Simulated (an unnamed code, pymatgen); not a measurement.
## What does ZnCoSO look like in a diffractometer?

```
sample
1.0
    3.5344751600     0.0000000000     0.0000000000
   -1.7672375800     3.0609452800     0.0000000000
    0.0000000000     0.0000000000     5.7782856800
Zn Co S O
1 1 1 1
Direct
0.00000000 0.00000000 0.03936000
0.33333333 0.66666667 0.47051000
0.33333333 0.66666667 0.86565000
0.00000000 0.00000000 0.38087000
```

The structure is made up (other elements in a known structure type) and was relaxed with DFT (PBE) in that symmetry; it need not be stable.

Give the powder pattern for Cu Kα (mean) X-rays, λ = 1.54184 Å, 2θ from 0° to 70° (lines of intensity 1 or more; isotropic B of 0.41 Å² (Zn), 0.43 Å² (Co), 0.42 Å² (S) and 0.51 Å² (O)).

```csv
2θ (°),d (Å),I,hkl
15.334,5.7783,6.9,001
29.175,3.0609,72.1,100
30.952,2.8891,37.0,002
33.119,2.7049,100.0,101
43.052,2.1010,43.3,102
47.188,1.9261,4.0,003
51.727,1.7672,49.4,110
54.281,1.6900,1.6,111
56.445,1.6302,40.3,013
60.492,1.5305,7.2,200
61.510,1.5076,25.5,112
62.810,1.4795,13.8,201
69.504,1.3524,9.1,022
```

The strongest lines are 101 at 33.12°, 100 at 29.18° and 110 at 51.73°. These are simulated lines (pymatgen; kinematic powder X-ray diffraction, neutral independent atoms without anomalous dispersion, Lorentz-polarisation factor of an unpolarised beam without monochromator). In this Laue class inequivalent planes fall at the same angle; a line is named by one strong member, which may differ between radiations.

Predict the lines for neutrons of λ = 1 Å, 0° to 40° (lines of intensity 2 or more), with no thermal factor.

```tsv
2θ (°)	d (Å)	I	hkl
9.928	5.7783	14.8	001
18.803	3.0609	89.4	100
19.932	2.8891	27.2	002
21.305	2.7049	60.6	101
27.534	2.1010	29.9	102
30.092	1.9261	9.3	003
32.870	1.7672	87.6	110
34.419	1.6900	7.9	111
35.722	1.6302	100.0	013
38.137	1.5305	23.3	200
38.739	1.5076	46.5	112
39.505	1.4795	18.9	201
```

The strongest lines are 013 at 35.72°, 100 at 18.80° and 110 at 32.87°. These are simulated lines (pymatgen; kinematic powder neutron diffraction, constant wavelength, bound coherent scattering lengths of natural elements, Lorentz factor 1/(sin² θ cos θ), nuclear scattering alone). In this Laue class inequivalent planes fall at the same angle; a line is named by one strong member, which may differ between radiations.

Scattering powers: Zn Z = 30, b = 5.68 fm, Co Z = 27, b = 2.49 fm, S Z = 16, b = 2.847 fm and O Z = 8, b = 5.803 fm.

Run times and hardware (ZnCoSO), all on 4 threads of Arm Neoverse V1, shared host:

| program | run | level | atoms | k-mesh | cutoff | wall time |
| --- | --- | --- | --- | --- | --- | --- |
| pymatgen | X-ray powder pattern | – | – | – | – | 1.7 s |
| pymatgen | neutron powder pattern | – | – | – | – | 1.4 s |
| unnamed code | cell relaxation | PBE, spin-polarised | 4 | 8×8×5 | 420 eV | 49 s |

[Logs are printed without paths, hosts, clocks, repeated set-up lines and the standing remarks that a program may print on its own settings, such as how far it seeks lower states.]

[A formula made up here can match a known compound.]
